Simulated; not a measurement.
# SrO (model cell, started as zinc blende): from the cell to its phonons, part 2 of 2

Wanted: vibrations and spectra of SrO (model cell, started as zinc blende); the cell is already relaxed. After the zone centre comes a 4×4×4 q mesh on a 8×8×8 k mesh.

DFT PBEsol, scalar-relativistic, plane waves, PAW; PAW set soft_1.

So far. Step 2 (Zone-centre response): Before it was imposed, the acoustic sum rule was missed by 2.4e-4 eV/Å² and the charge sum rule by 3.9e-5 e. Small misses are needed for a sound result but don't prove that mesh and cutoff are converged. The lowest optical mode is real, 326 cm⁻¹.

The structure was built from a prototype and need not be the compound's stable phase.

**3. Phonons on a q mesh**

Stability and thermal properties need the whole zone. Linear response on a 4×4×4 q mesh gives force constants as far as a supercell of that size would, and the tensors from the zone-centre run are typed in so that the long-range dipole term is interpolated apart.

Contents of input.yaml:

```yaml
crystal:
  lattice:
    - [0.0, 2.7695061379, 2.7695061379]
    - [2.7695061379, 0.0, 2.7695061379]
    - [2.7695061379, 2.7695061379, 0.0]
  atoms:
    - { symbol: Sr, position: [0.0, 0.0, 0.0] }
    - { symbol: O, position: [0.25, 0.25, 0.25] }
kpoints:
  mp_grid: { grid: [8, 8, 8] }
hamiltonian:
  xc: pbesol
  pseudopotentials: { kind: paw, paw: { folder: soft_1 }, xc_functional: pbe }
scf:
  occupations: { method: fixed }
output:
  eigenvalues: true
phonons:
  method: dfpt
  qmesh: [4, 4, 4]
  temperatures: { t_max: 1000, t_step: 50 }
  qpath:
    path:
      - [[0.0, 0.0, 0.0], [-0.5, -0.5, 0.0], [-0.375, -0.375, 0.25]]
      - [[-0.375, 0.0, 0.375], [0.0, 0.0, 0.0], [0.0, 0.0, 0.5], [-0.5, -0.25, 0.25], [-0.5, -0.5, 0.0]]
    npoints: 10
  non_analytic_term:
    high_frequency_dielectric_tensor: [[3.4279, 0.0, 0.0], [0.0, 3.4279, 0.0], [0.0, 0.0, 3.4279]]
    born_effective_charges:
      - { species: Sr, tensor: [[2.129, 0.0, 0.0], [0.0, 2.129, 0.0], [0.0, 0.0, 2.129]] }
      - { species: O, tensor: [[-2.129, 0.0, 0.0], [0.0, -2.129, 0.0], [0.0, 0.0, -2.129]] }
    source: "zone-centre run at this cell"
```

On the command line:

```
dft run input.yaml --threads 4 --pin off --max-ram 10240MiB --backend cpu --events-out ev --progress --plain --runs-dir out
```

Numbers of over 12 decimals in the logs are rounded to 6 here.

What it wrote:

```text
Warning: phonons: the dynamical matrix that this run interpolates holds no multipole term above the dipole-dipole one, and a site of this crystal is no centre of inversion, so its interpolated transverse optical and acoustic branches and sound speeds can stay off near Gamma, and the density of states and the thermodynamics with them. What a run solves at a wave vector of phonons.qpoints, Gamma apart, where the deck admits one, is free of this, and under fd what a larger phonons.supercell samples
[...]
Crystal: 2 atoms, lattice volume = 42.485 Å³
Basis set: ecut = 420 eV, 869 PW (Γ), exchange–correlation on 54×54×54 points (8 copies of the dense FFT grid, shifted against one another)
Bands: 12, of which v1, the nominal top of the filled ones, is band 8 counted from 1 (7 counted from 0)
Symmetry: 24 space group operations
k-points: 29 of 512 (time reversal used)
[...]
SCF iter   1: F=—  HF=-4056.312171 eV  |F-HF|=—  |Δ(HF+E_count)|=         —  Δρ=7.25e-2  dr2=2.07e0  ethr=3.10e-3  ⟨swp⟩=6.7  Hψ=2271  notcnv=0  defer=41
[...]
SCF iter  10: F=-4055.771473 eV  HF=-4055.771473 eV  |F-HF|=9.09e-13  |Δ(HF+E_count)|=  1.18e-11  Δρ=1.77e-8  dr2=6.13e-14  ethr=1.00e-12  ⟨swp⟩=9.9  Hψ=2501  notcnv=0
SCF 1 converged in 10 iterations: F = -4055.771473 eV  dr2 = 6.13e-14
[...]
NSCF: frozen V_eff on 29 k-points
[...]
DFPT response loops at q = (0, 0, 0) (fractional): preconditioner auto → none (the input reference at scf.mixing.eps_inf says where Resta's filter doesn't serve); β = 0.50; Broyden in place of MSR1
[...]
SCF converged after 10 iterations
Free energy (F): -4055.771473 eV
[...]
Internal energy: -4055.771473 eV  (E = F + TS)
E sigma→0 (E₀):  -4055.771473 eV
Fermi energy:    5.283148 eV
[...]
--- Band table (eV; the first three rows and the last of 29) ---
  k-point 0: bands = [... 4 lower, -8.5714, 4.3744, 4.3744, 4.3744, 7.7372, 13.4436, 13.4436, 14.7821]
  k-point 1: bands = [... 4 lower, -8.2686, 4.2712, 4.4306, 4.4306, 8.2644, 13.1034, 13.1034, 14.4207]
  k-point 2: bands = [... 4 lower, -7.8705, 4.2363, 4.5571, 4.5571, 9.3485, 12.7941, 12.7941, 13.6977]
  k-point 28: bands = [... 4 lower, -7.0825, 4.5437, 4.5645, 5.2831, 9.8251, 10.9428, 13.9475, 15.0337]
--- Phonons (Γ-DFPT): 2 representative perturbations + reference (Σ response iterations 6) ---
  ASR residual: 2.096e-5 → 0.000e0 eV/Å²; symmetrization residual: 8.599e-7 eV/Å²
  ASR residual per site (eV/Å²): 2.10e-5 3.93e-6
  Γ frequencies (cm⁻¹): 0.00 0.00 0.00 325.85 325.85 325.85
--- Phonons (arbitrary-q DFPT): 8 irreducible q on the 4×4×4 mesh ---
  q = [0.0000, 0.0000, 0.0000] (star 1, of the zone-centre solve; hermiticity 3.26e-7, symmetrization 8.04e-14): -0.00 -0.00 0.00 325.85 325.85 325.85
  q = [0.0000, 0.0000, 0.2500] (star 8, 2 solved perturbations on 288 of 512 k-point pairs; hermiticity 2.50e-7, symmetrization 6.66e-14): 42.36 42.36 129.53 319.33 319.33 445.27
[...]
q = [0.0000, 0.2500, 0.2500] (star 6, 4 solved perturbations in 528 linear systems a pass and spin channel, the states on 164 of 512 k-point pairs; hermiticity 4.62e-7, symmetrization 3.64e-14): 74.04 74.04 125.98 313.88 313.88 449.81
[...]
sum rule: each row above includes the acoustic sum rule's correction from the zone centre's row sums; it moved no ω² by more than (0.26 cm⁻¹)²
  mesh force constants: q→R imaginary residual 1.15e-18; ASR residual 2.096e-5 → 0.000e0 eV/Å²; symmetrization residual 1.998e-15 eV/Å²
  interpolated dispersion: 63 rows × 6 modes
  density of states and harmonic sums: on the 20×20×20 q-mesh, interpolated from the force constants of a 4×4×4 supercell (with the dipole–dipole term of supplied tensors)
  largest difference from the sums on the solved wave vectors: F 1.05e-2 eV, S 1.45e-5 and C_V 3.98e-6 eV/K
  zero-point energy: 0.087011 eV/cell   skipped modes (ω ≤ 0): 3   left out of the sums: 6.25e-5 of the cell's modes: C_V's classical limit lies that fraction below 3 k_B per atom; for a crystal, a wire or a layer, F and S can be off by more, and a phonons.interpolated_qmesh denser along its periods is the remedy for the sampling
```

Wall time 30 s (4 threads of AMD EPYC 9R14 (Zen 4), shared host); peak memory 0.92 GiB.

This step gave:

| Quantity | Value |
| --- | --- |
| sum-rule residual before enforcement | 2.10e-5 eV/Å² |
| lowest frequency on the path | 0 cm⁻¹ |
| highest frequency on the path or at a solved wavevector | 468.4 cm⁻¹ |
| mean frequency | 234 cm⁻¹ |
| Debye temperature (second moment) | 492 K |
| logarithmic mean frequency | 193.5 cm⁻¹ |
| lowest mode on the q mesh (acoustic modes at Γ apart) | 42.36 cm⁻¹ |
| zero-point energy per atom | 43.51 meV |
| heat capacity at 300 K | 22 J/(mol atoms K) |
| vibrational entropy at 300 K | 28.37 J/(mol atoms K) |
| edges of the widest gap between branches, on path and mesh | 207.8, 297.5 cm⁻¹ |

Frequencies (cm⁻¹) solved at each irreducible wavevector; negative means imaginary. Frequencies by wavevector, by row:

| q in reciprocal lattice units | star | mode 1 | mode 2 | mode 3 | mode 4 | mode 5 | mode 6 |
| --- | --- | --- | --- | --- | --- | --- | --- |
| 0 0 0 | 1 | 0 | 0 | 0 | 325.9 | 325.9 | 325.9 |
| 0 0 0.25 | 8 | 42.4 | 42.4 | 129.5 | 319.3 | 319.3 | 445.3 |
| 0 0 -0.5 | 4 | 61.3 | 61.3 | 207.8 | 312.5 | 312.5 | 407.9 |
| 0 0.25 0.25 | 6 | 74 | 74 | 126 | 313.9 | 313.9 | 449.8 |
| 0 0.25 -0.5 | 24 | 90.4 | 127.6 | 185.7 | 305.4 | 318.1 | 409.3 |
| 0 0.25 -0.25 | 12 | 65.7 | 129.1 | 166.4 | 311.2 | 325.5 | 412.8 |
| 0 -0.5 -0.5 | 3 | 113.2 | 113.2 | 201.1 | 297.9 | 297.9 | 419.5 |
| 0.25 -0.5 -0.25 | 6 | 136 | 149 | 177.2 | 297.5 | 330 | 391.6 |

Interpolated from a 4×4×4 q mesh, with the LO-TO term (at Γ the limit along the path; where Γ stands inside the path, tables give the limit on arrival). Phonon branches along the path, in cm⁻¹:

| point | branch 1 | branch 2 | branch 3 | branch 4 | branch 5 | branch 6 |
| --- | --- | --- | --- | --- | --- | --- |
| Γ | 0 | 0 | 0 | 326 | 326 | 468 |
| halfway | 74 | 74 | 126 | 314 | 314 | 450 |
| X | 113 | 113 | 201 | 298 | 298 | 420 |
| halfway | 109 | 131 | 196 | 299 | 304 | 414 |
| U | 97 | 159 | 184 | 302 | 317 | 402 |
| jump to K | 97 | 159 | 184 | 302 | 317 | 402 |
| halfway | 47 | 96 | 137 | 317 | 323 | 434 |
| Γ | 0 | 0 | 0 | 326 | 326 | 468 |
| halfway | 42 | 42 | 130 | 319 | 319 | 445 |
| L | 61 | 61 | 208 | 312 | 312 | 408 |
| halfway | 87 | 123 | 195 | 306 | 325 | 400 |
| W | 136 | 149 | 177 | 298 | 330 | 392 |
| halfway | 125 | 128 | 192 | 298 | 311 | 408 |
| X | 113 | 113 | 201 | 298 | 298 | 420 |

The phonon branches as a text plot (rows in cm⁻¹):

```
    459 |*******                  **********
    439 |       **              **          **
    420 |         ******       *              ***             ***
    400 |               *******                  *************
    381 |
    361 |
    342 |
    322 |*******         *************************************
    303 |       ***************                    **************
    283 |
    263 |
    244 |
    224 |
    205 |           ****                        ******        ***
    185 |         **    *****                  *      ********
    166 |        *        ** ***              *
    146 |       *       **  *   *            *          *****
    127 |      *       *     **             *         ** ******
    107 |    **  *********     * *         *         * **      **
     88 |       *         ***   * **      *         ***
     68 |   *  *             *** *  *          ******
     49 |  ****                 * **     *  ***
     29 | **                     *****  * **
     10 |**                         ******
         Γ           X  U|K            Γ         L        W     X
```

Tetrahedra on a 20×20×20 mesh, mean over bins of 5 cm-1. Interpolated from a 4×4×4 q mesh. The phonon density of states by wavenumber; read off at these points:

| wavenumber (cm⁻¹) | phonon density of states (1/cm⁻¹/cell) |
| --- | --- |
| 2 | 5.0e-5 |
| 18 | 0.00165 |
| 32 | 0.00422 |
| 52 | 0.0103 |
| 68 | 0.0212 |
| 82 | 0.0226 |
| 98 | 0.0237 |
| 108 | 0.0245 |
| 112 | 0.0242 |
| 132 | 0.0158 |
| 148 | 0.0160 |
| 162 | 0.00791 |
| 178 | 0.023 |
| 182 | 0.0346 |
| 192 | 0.0176 |
| 212 | 0 |
| 228 | 0 |
| 242 | 0 |
| 258 | 0 |
| 278 | 0 |
| 292 | 0 |
| 308 | 0.0604 |
| 322 | 0.0885 |
| 338 | 0 |
| 358 | 0 |
| 372 | 0 |
| 388 | 0 |
| 402 | 0.0305 |
| 418 | 0.0185 |
| 438 | 0.00909 |
| 452 | 0.00567 |
| 468 | 7.9e-4 |

Phonopy on the run's constants, 17x17x17 mesh, Gaussian sigma 3.6 cm-1. Interpolated from a 4×4×4 q mesh. Table of partial phonon density of states by wavenumber; read off at these points; values in 1/cm⁻¹/cell:

| wavenumber (cm⁻¹) | O | Sr |
| --- | --- | --- |
| -10.0 | 0 | 0 |
| 0.0 | 1.3e-5 | 9.3e-5 |
| 10.0 | 1.3e-4 | 6.9e-4 |
| 20.0 | 3.2e-4 | 0.00175 |
| 30.0 | 6.3e-4 | 0.00337 |
| 40.0 | 9.9e-4 | 0.00536 |
| 50.0 | 0.00145 | 0.00785 |
| 60.0 | 0.00256 | 0.0139 |
| 70.0 | 0.00333 | 0.0184 |
| 80.0 | 0.00331 | 0.0188 |
| 90.0 | 0.00325 | 0.0192 |
| 100.0 | 0.00329 | 0.0206 |
| 103.4 | 0.00341 | 0.0218 |
| 110.0 | 0.00292 | 0.0194 |
| 120.0 | 0.00241 | 0.0180 |
| 130.0 | 0.00172 | 0.0144 |
| 140.0 | 0.00155 | 0.0140 |
| 150.0 | 0.00146 | 0.0143 |
| 160.0 | 8.3e-4 | 0.00942 |
| 170.0 | 6.5e-4 | 0.00992 |
| 180.0 | 7.6e-4 | 0.0268 |
| 182.2 | 7.5e-4 | 0.0297 |
| 190.0 | 4.1e-4 | 0.0224 |
| 200.0 | 7.8e-5 | 0.00878 |
| 210.0 | 1.9e-6 | 9.1e-4 |
| 220.0 | 0 | 0 |
| 230.0 | 0 | 0 |
| 240.0 | 0 | 0 |
| 250.0 | 0 | 0 |
| 260.0 | 0 | 0 |
| 270.0 | 0 | 0 |
| 280.0 | 0 | 0 |
| 290.0 | 9.5e-4 | 1.6e-4 |
| 300.0 | 0.0324 | 0.00555 |
| 310.0 | 0.0537 | 0.00923 |
| 320.0 | 0.0695 | 0.0104 |
| 330.0 | 0.0169 | 0.00177 |
| 340.0 | 4.7e-5 | 0 |
| 350.0 | 0 | 0 |
| 360.0 | 0 | 0 |
| 370.0 | 0 | 0 |
| 380.0 | 7.5e-6 | 0 |
| 390.0 | 0.00327 | 1.9e-5 |
| 400.0 | 0.0260 | 3.6e-4 |
| 402.8 | 0.0278 | 4.5e-4 |
| 410.0 | 0.0231 | 6.4e-4 |
| 420.0 | 0.0157 | 8.3e-4 |
| 430.0 | 0.0105 | 9.0e-4 |
| 440.0 | 0.00764 | 8.8e-4 |
| 450.0 | 0.00546 | 7.7e-4 |
| 460.0 | 0.00321 | 5.2e-4 |
| 470.0 | 5.1e-4 | 9.1e-5 |
| 480.0 | 0 | 0 |

Second derivatives of the energy by pair, one row for each kind of neighbour of each atom listed. Each entry sums the pair over the periodic images of the supercell that the q mesh stands for, and in a polar crystal it holds the long-range dipole part too. Force constants by pair, by row:

| atom | neighbour | distance (Å) | third of the trace (eV/Å²) | along the pair's line (eV/Å²) |
| --- | --- | --- | --- | --- |
| Sr1 | itself | 0 | 8.739 | – |
| Sr1 | O | 2.398 | -1.76 | -3.383 |
| Sr1 | Sr | 3.917 | -0.1739 | -1.164 |
| Sr1 | O | 4.593 | -7.00e-4 | 0.3984 |
| Sr1 | Sr | 5.539 | -0.0185 | -0.2065 |
| Sr1 | O | 6.036 | 0.0804 | 0.2999 |
| Sr1 | Sr | 6.784 | -0.0261 | -0.1388 |
| Sr1 | O | 7.195 | -0.0107 | 0.0711 |
| Sr1 | O | 7.195 | 0.0245 | 0.0998 |
| O2 | itself | 0 | 6.637 | – |
| O2 | Sr | 2.398 | -1.76 | -3.383 |
| O2 | O | 3.917 | 0.0049 | -0.7675 |
| O2 | Sr | 4.593 | -7.00e-4 | 0.3984 |
| O2 | O | 5.539 | -0.0157 | -0.1694 |
| O2 | Sr | 6.036 | 0.0804 | 0.2999 |
| O2 | O | 6.784 | -0.0282 | -0.1488 |
| O2 | Sr | 7.195 | -0.0107 | 0.0711 |
| O2 | Sr | 7.195 | 0.0245 | 0.0998 |

Harmonic thermodynamic functions per atom, from the density of states. Interpolated from a 4×4×4 q mesh. Thermodynamic functions, by row:

| T (K) | F_vib (meV/atom) | S (J/mol-atom/K) | C_V (J/mol-atom/K) |
| --- | --- | --- | --- |
| 0 | 43.51 | 0 | 0 |
| 50 | 42.98 | 3.135 | 5.647 |
| 100 | 39.83 | 9.073 | 11.93 |
| 200 | 24.57 | 19.97 | 19.23 |
| 300 | -0.68 | 28.37 | 22 |
| 400 | -33.59 | 34.89 | 23.19 |
| 500 | -72.56 | 40.13 | 23.79 |
| 600 | -116.5 | 44.5 | 24.13 |
| 700 | -164.6 | 48.24 | 24.34 |
| 800 | -216.3 | 51.5 | 24.48 |
| 900 | -271.2 | 54.39 | 24.57 |
| 1000 | -328.9 | 56.98 | 24.64 |

Harmonic mean-square displacement, third of the trace. Interpolated from a 4×4×4 q mesh. Mean square displacements, by row:

| T (K) | Sr1 U_eq (Å²) | O2 U_eq (Å²) |
| --- | --- | --- |
| 0 | 0.00183 | 0.00414 |
| 100 | 0.00435 | 0.00662 |
| 300 | 0.01192 | 0.0149 |
| 600 | 0.02361 | 0.0286 |

Symmetry leaves 8 wavevectors to solve. The lowest mode among them, the acoustic zeros apart, lies at q = (0, 0, 0.25) and is real, 42.4 cm⁻¹.

**4. Another isotope, element O, natural mass 15.999 amu**

An isotope changes the mass and not the force constants, so no new electronic calculation is needed; the shifts show which modes move this element.

The same force constants with the mass of O changed from 15.999 to 17.999 u (phonopy, no LO-TO term). Both lists are sorted by frequency; levels can cross, so a row need not hold one and the same mode. Modes under 3 cm⁻¹ are left out. Isotope shifts, by row:

| q | rank | natural mass (cm⁻¹) | changed mass (cm⁻¹) |
| --- | --- | --- | --- |
| 0 0 0 | 4 | 325.9 | 310.2 |
| 0 0 0 | 5 | 325.9 | 310.2 |
| 0 0 0 | 6 | 325.9 | 310.2 |
| 0 0 0.25 | 1 | 42.36 | 41.95 |
| 0 0 0.25 | 2 | 42.36 | 41.95 |
| 0 0 0.25 | 3 | 129.5 | 128.6 |
| 0 0 0.25 | 4 | 319.3 | 304 |
| 0 0 0.25 | 5 | 319.3 | 304 |
| 0 0 0.25 | 6 | 445.3 | 422.9 |
| 0 0 -0.5 | 1 | 61.25 | 60.65 |
| 0 0 -0.5 | 2 | 61.25 | 60.65 |
| 0 0 -0.5 | 3 | 207.8 | 207.8 |
| 0 0 -0.5 | 4 | 312.5 | 297.6 |
| 0 0 -0.5 | 5 | 312.5 | 297.6 |
| 0 0 -0.5 | 6 | 407.9 | 384.6 |
| 0 0.25 0.25 | 1 | 74.04 | 73.34 |
| 0 0.25 0.25 | 2 | 74.04 | 73.34 |
| 0 0.25 0.25 | 3 | 126 | 125.1 |
| 0 0.25 0.25 | 4 | 313.9 | 298.8 |
| 0 0.25 0.25 | 5 | 313.9 | 298.8 |
| 0 0.25 0.25 | 6 | 449.8 | 427.1 |

A mode of this element alone would shift by -5.72 %. The highest zone-centre frequency without the field goes from 325.9 to 310.2 cm⁻¹ (-4.8 %). The product of the frequency ratios over all optical modes at Γ is 0.862; the product rule, (m/m′)^(3k/2) (M′/M)^(3/2) with k = 1 such atoms and M the mass of the cell, gives 0.862.

**5. Another isotope, element Sr, natural mass 87.62 amu**

The same for Sr, from 87.62 to 85.91 u.

The same force constants with the mass of Sr changed from 87.620 to 85.909 u (phonopy, no LO-TO term). Both lists are sorted by frequency; levels can cross, so a row need not hold one and the same mode. Modes under 3 cm⁻¹ are left out. Isotope shifts, by row:

| q | rank | natural mass (cm⁻¹) | changed mass (cm⁻¹) |
| --- | --- | --- | --- |
| 0 0 0 | 4 | 325.9 | 326.4 |
| 0 0 0 | 5 | 325.9 | 326.4 |
| 0 0 0 | 6 | 325.9 | 326.4 |
| 0 0 0.25 | 1 | 42.36 | 42.71 |
| 0 0 0.25 | 2 | 42.36 | 42.71 |
| 0 0 0.25 | 3 | 129.5 | 130.7 |
| 0 0 0.25 | 4 | 319.3 | 319.8 |
| 0 0 0.25 | 5 | 319.3 | 319.8 |
| 0 0 0.25 | 6 | 445.3 | 445.8 |
| 0 0 -0.5 | 1 | 61.25 | 61.76 |
| 0 0 -0.5 | 2 | 61.25 | 61.76 |
| 0 0 -0.5 | 3 | 207.8 | 209.8 |
| 0 0 -0.5 | 4 | 312.5 | 313 |
| 0 0 -0.5 | 5 | 312.5 | 313 |
| 0 0 -0.5 | 6 | 407.9 | 407.9 |
| 0 0.25 0.25 | 1 | 74.04 | 74.66 |
| 0 0.25 0.25 | 2 | 74.04 | 74.66 |
| 0 0.25 0.25 | 3 | 126 | 127.1 |
| 0 0.25 0.25 | 4 | 313.9 | 314.4 |
| 0 0.25 0.25 | 5 | 313.9 | 314.4 |
| 0 0.25 0.25 | 6 | 449.8 | 450.3 |

A mode of this element alone would shift by +0.99 %. The highest zone-centre frequency without the field goes from 325.9 to 326.4 cm⁻¹ (+0.2 %). The product of the frequency ratios over all optical modes at Γ is 1.005; the product rule, (m/m′)^(3k/2) (M′/M)^(3/2) with k = 1 such atoms and M the mass of the cell, gives 1.005.

**6. Summary of results**

```
space group (within 0.01 Å)                             : F-43m
volume per atom                                         : 21.2 Å³
gap on the k-mesh                                       : 2.45 eV
highest optical mode at the zone centre (no LO-TO term) : 326 cm⁻¹
top of the zone-centre spectrum with the field          : 468 cm⁻¹
lowest optical zone-centre mode                         : 326 cm⁻¹
mean high-frequency dielectric constant                 : 3.43
mean static dielectric constant                         : 7.08
largest Born charge (third of the trace)                : 2.13 e
lowest mode on the q mesh (acoustic modes at Γ apart)   : 42.4 cm⁻¹
highest frequency on the path or at a solved wavevector : 468 cm⁻¹
zero-point energy per atom                              : 43.5 meV
heat capacity at 300 K                                  : 22 J/(mol atoms K)
vibrational entropy at 300 K                            : 28.4 J/(mol atoms K)
Debye temperature (second moment)                       : 492 K
imaginary modes on the 4×4×4 q mesh                     : none
```

The structure is a minimum as far as tested: no mode is imaginary at the 8 irreducible wavevectors of the 4×4×4 mesh, and the softest away from the acoustic zeros lies at 42 cm⁻¹. Without the field, the optical modes at Γ form one degenerate level at 326 cm⁻¹. The highest mode in this list at Γ, 325.9 cm⁻¹, is mostly motion of O (85 % of the kinetic energy). With the macroscopic field of the longitudinal modes the top of the zone-centre spectrum lies at 468 cm⁻¹, against 326 cm⁻¹ without it. Lattice motion raises the mean dielectric constant from 3.428 to 7.082. The strongest infrared line is at 326 cm⁻¹. Averaged over orientations, the strongest Raman line at 532 nm and 300 K is at 326 cm⁻¹, among the modes without the field; their longitudinal partners can be Raman active too. On the path and the mesh, the widest gap between branches runs from 208 to 298 cm⁻¹. The program warns that the interpolation holds no quadrupole term, so branches close to Γ can be off in this crystal. The PAW files were made for PBE and serve the other functionals too. The starting cell was built on a prototype and not taken from a measurement, so the phase need not exist. These are harmonic frequencies at zero temperature: anharmonic shifts, linewidths and thermal expansion are left out.

[Logs are printed without paths, hosts, clocks, repeated set-up lines and the standing remarks that a program may print on its own settings, such as how far it seeks lower states.]

[Hosts, paths, dates, database ids (printed as entryN), source tags and the programs' standing remarks are cut or masked in the printed files.]
